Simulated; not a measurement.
# Au(111) + 2 layers Pd(111) / 5.0 Å vacuum / Au(111) under bias, part 2 of 2

How does Au(111) + 2 layers Pd(111) / 5.0 Å vacuum / Au(111) conduct as the bias rises, and where does the voltage fall?

unnamed code; plane-wave DFT, PBE, PAW files; density and current solved under bias between two reservoirs (Landauer), atoms on ideal sites; PAW set soft_1.

So far: The starting structure; Under bias.

## Step 2: Under bias (continued)

Electrostatic potential energy in the ca plane at fractional y = 1.000, with atoms of Au and Pd within 0.2 Å of it. With pseudopotentials it is smooth inside the atoms' cores, unlike the true potential.

Ten even steps from '0' (-34 eV) to '9' (20 eV), each cell a mean:
```
99999999985100158999999999997200069999999999
88999888997411479988899988898521489999999998
67898667898766889866789876789877899999999997
46887545899988999754588865689999999999999986
57888646899888899865689865689988999999999987
78998777898644689877889988898744689999999998
89999989986200269998999999997300279999999999
99999999985000058999999999996100058999999999
```
Columns run along c (16.0 Å, from fractional 0.34 to 0.56 of the cell; values clipped at the 3rd and 97th percentile), rows up along a (2.9 Å). Atoms in or near the plane, at fractional coordinates: Au at (0.40, 0.00), Pd at (0.49, 0.00).

ELF in the ca plane at fractional y = 1.000, with atoms of Au and Pd within 0.2 Å of it. It is the smooth field of the valence electrons, not physical close to the nuclei.

Ten even steps from '0' (0.01) to '9' (0.75), each cell a mean:
```
22111222224688642222211122224543552100000122
32222333223566532233322222223455531100001223
43223444322344322344432234322233321100001234
54323555322222222355432245422222221000001234
54223454322233222345432244422222221000001234
33222343223455432234322223222345421100001233
22112222224677642222221122223554542100001122
21111222225799752222211122224532552100000122
```
Columns run along c (16.0 Å, from fractional 0.34 to 0.56 of the cell), rows up along a (2.9 Å). Atoms in or near the plane, at fractional coordinates: Au at (0.40, 0.00), Pd at (0.49, 0.00).

The biased cycles converged, and the potential of a lead differs from one period to the next by at most 52 meV, more than the few hundredths of an eV wanted.

By hand: at 1 V the transmission averages 0.0513 per spin between −V/2 and V/2, so I ≈ G0 T V = 7.748×10⁻⁵ S × 0.0513 × 1 V = 4.0e-6 A, against 3.9e-6 A from the program's sum.

## Step 3: Slope of the curve

This step: plane-wave DFT, PBE, PAW files; density and current solved under bias between two reservoirs (Landauer), differences of the sweep; PAW set soft_1.

Table of dI/dV by differences by bias:

```csv
bias (V),dI/dV by differences (G0 a cell)
-0.750,0.0276
-0.250,0.0340
0.250,0.0610
0.750,0.0394
```

Rectification, by row:

```csv
|V| (V),I(+V) / |I(-V)|
0.5,1.793
1,1.629
```

## Step 4: The same junction, with changed settings

The same run once more with an input made wrong on purpose.

This step: plane-wave DFT, PBE, PAW files; density and current solved under bias between two reservoirs (Landauer), atoms on ideal sites; changed: magnetization = {"spin_polarized": true, "spin_orbit": true}, hamiltonian.pseudopotentials = {"kind": "nc"}.

File input.yaml:

```yaml
crystal:
  lattice:
    - [2.8837582304, 0.0, 0.0]
    - [-1.4418791152, 2.4974078859, 0.0]
    - [0.0, 0.0, 70.3334002889]
  atoms:
    - { symbol: Au, position: [0.0, 0.0, 0.0995259716] }
    - { symbol: Au, position: [0.3333333333, 0.6666666667, 0.1330033625] }
    - { symbol: Au, position: [0.6666666667, 0.3333333333, 0.1664807534] }
    - { symbol: Au, position: [0.0, 0.0, 0.1999581443] }
    - { symbol: Au, position: [0.3333333333, 0.6666666667, 0.2334355352] }
    - { symbol: Au, position: [0.6666666667, 0.3333333333, 0.2669129261] }
    - { symbol: Au, position: [0.0, 0.0, 0.300390317] }
    - { symbol: Au, position: [0.3333333333, 0.6666666667, 0.333867708] }
    - { symbol: Au, position: [0.6666666667, 0.3333333333, 0.3673450989] }
    - { symbol: Au, position: [0.0, 0.0, 0.4008224898] }
    - { symbol: Au, position: [0.3333333333, 0.6666666667, 0.4342998807] }
    - { symbol: Pd, position: [0.6666666667, 0.3333333333, 0.4655624306] }
    - { symbol: Pd, position: [0.0, 0.0, 0.4946101396] }
    - { symbol: Au, position: [0.6666666667, 0.3333333333, 0.5657001193] }
    - { symbol: Au, position: [0.0, 0.0, 0.5991775102] }
    - { symbol: Au, position: [0.3333333333, 0.6666666667, 0.6326549011] }
    - { symbol: Au, position: [0.6666666667, 0.3333333333, 0.666132292] }
    - { symbol: Au, position: [0.0, 0.0, 0.699609683] }
    - { symbol: Au, position: [0.3333333333, 0.6666666667, 0.7330870739] }
    - { symbol: Au, position: [0.6666666667, 0.3333333333, 0.7665644648] }
    - { symbol: Au, position: [0.0, 0.0, 0.8000418557] }
    - { symbol: Au, position: [0.3333333333, 0.6666666667, 0.8335192466] }
    - { symbol: Au, position: [0.6666666667, 0.3333333333, 0.8669966375] }
    - { symbol: Au, position: [0.0, 0.0, 0.9004740284] }
kpoints:
  mp_grid: { grid: [8, 8, 1] }
hamiltonian:
  xc: pbe
  pseudopotentials: { kind: nc }
scf:
  occupations: { method: fermi_dirac, width: 0.1 }
  max_iter: 80
output:
  current_voltage:
    leads: [[4, 5], [17, 18]]
    bias: [0.5, -0.5, 1.0, -1.0]
    kmesh: [22, 22]
    de: 0.036
    electrode_ends: [12, 13]
  write_potential: true
  write_density: true
  volumetric_format: npy
magnetization:
  spin_polarized: true
  spin_orbit: true
```

Command:

```console
$ dft run input.yaml --threads 4 --pin off --max-ram 15360MiB --backend cpu --events-out ev --progress --plain --runs-dir out
```

Numbers of over 12 decimals in the logs are rounded to 6 here.

Output:

```text
Error: 2 input errors — fix all and re-run
  1. inconsistent input (magnetization.spin_orbit, magnetization.noncollinear): true requires noncollinear: true — spin–orbit coupling acts on 2-spinor wavefunctions; set both flags
  2. inconsistent input (magnetization.spin_orbit, hamiltonian.pseudopotentials.kind): true requires a fully-relativistic hamiltonian.pseudopotentials.kind (nc_fr or paw_fr), or kind: all_electron without datasets and paw, which then solves Dirac's equation on LAPW. paw_fr resolves this project's PAW files (source: dft) by j as it reads them
```

The job ended after 0.02 s (4 threads of Arm Neoverse V1, shared host; peak memory 0.031 GiB).

The input was rejected at the start.

The program's message: “Error: 2 input errors — fix all and re-run”

The change that led to it: magnetization and hamiltonian.pseudopotentials = {"kind": "nc"}.

## Step 5: What came out

```
conductance at 0 V        : 3.8e13 S/m²
current density at -1 V   : -3.32e13 A/m²
current density at -0.5 V : -1.83e13 A/m²
current density at 0.5 V  : 3.28e13 A/m²
current density at 1 V    : 5.40e13 A/m²
voltage drop at 1 V       : 0.948 V
```

What this shows: The junction passes 5.4e13 A/m² at 1 V and has a conductance of 3.8e13 S/m² at 0 V. With 0.035 G0 per surface cell the junction is in the tunnelling regime. 94.8 % of the bias falls between the cuts in the two leads at 1 V, the rest at the reservoirs. From 0.5 to 1 V in size, I/V changes by a factor of 0.82 on the positive branch (sublinear) and 0.91 on the negative one (near linear). The conductance at 0 V is 0.58 times I/V at 0.5 V: the 0 V transmission averaged over ±0.25 eV is 0.040; the step from there to 0.061 is the change of the transmission under bias. At ±1 V the current is 1.6 times larger when the lower lead has the higher Fermi level, and the half mesh gives the same sense (1.5). The leads' potential fails to repeat by up to 52 meV, more than the few hundredths of an eV wanted. On every other k-point the current differs by up to 11 % (at 1 V), so the mesh isn't converged. Spin-orbit coupling is left out, which matters for Au. Pd(111) is stretched by 4.8 % in plane to fit Au(111), at its own atomic volume.

[Logs are printed without paths, hosts, clocks, repeated set-up lines and the standing remarks that a program may print on its own settings, such as how far it seeks lower states.]

[Hosts, paths, dates, database ids (printed as entryN), source tags and the programs' standing remarks are cut or masked in the printed files.]
